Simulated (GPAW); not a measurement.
Two runs on GaSb (honeycomb monolayer).

The cell holds 2 atoms: 1 Ga and 1 Sb. Its edges and angles: a = 4.265 Å, b = 4.265 Å, c = 11.400 Å, α = 90.0°, β = 90.0°, γ = 120.0°. Vacuum lies along c.

```xyz
2
Lattice="4.2655 0.0000 0.0000 -2.1327 3.6940 0.0000 0.0000 0.0000 11.4000" Properties=species:S:1:pos:R:3
Ga    0.0000    2.4627    5.3697
Sb    2.1327    1.2313    6.0301
```

The structure was relaxed with LDA. The runs that relaxed it are not among those shown. Spin-orbit coupling is left out unless a run names it.

The first (GPAW, one-shot HSE06 on LDA, PAW, 6×6×1 mesh, static) moved the gap on the mesh from 1.06 eV to 1.82 eV.

Q: What gap does the second give (GPAW, one-shot PBE0 on LDA, PAW, 6×6×1 mesh, static)?

2.43 eV, that is +0.62 eV from the first. A hybrid holds a fixed share of exchange, and no screening is computed.

Wall times in the study that this comes from, which may hold more runs than are used here (GPAW, GaSb, 2 atoms, cutoff 450 eV), all on 8 MPI ranks of Intel Xeon Platinum 8488C (Sapphire Rapids), shared host:

| run | level | k-mesh | wall time |
| --- | --- | --- | --- |
| SCF | LDA | 9×9×1 | 5 s |
| hybrid levels | HSE06 on LDA | 6×6×1 | 3.7 s |
| hybrid levels | PBE0 on LDA | 6×6×1 | 3.7 s |

Each time is that of one step. Some steps read the files of earlier runs, which need not all be listed here.

[Paths, hosts, dates, memory and timing lines, banners, echoed tables and standing remarks are left out of the program output.]

[Logs are printed without paths, hosts, clocks, repeated set-up lines and the standing remarks that a program may print on its own settings, such as how far it seeks lower states.]

[Runs of the session that timed out or met a known fault of the program may be left out.]

[Hosts, paths, dates, database ids (printed as entryN), source tags and the programs' standing remarks are cut or masked in the printed files.]
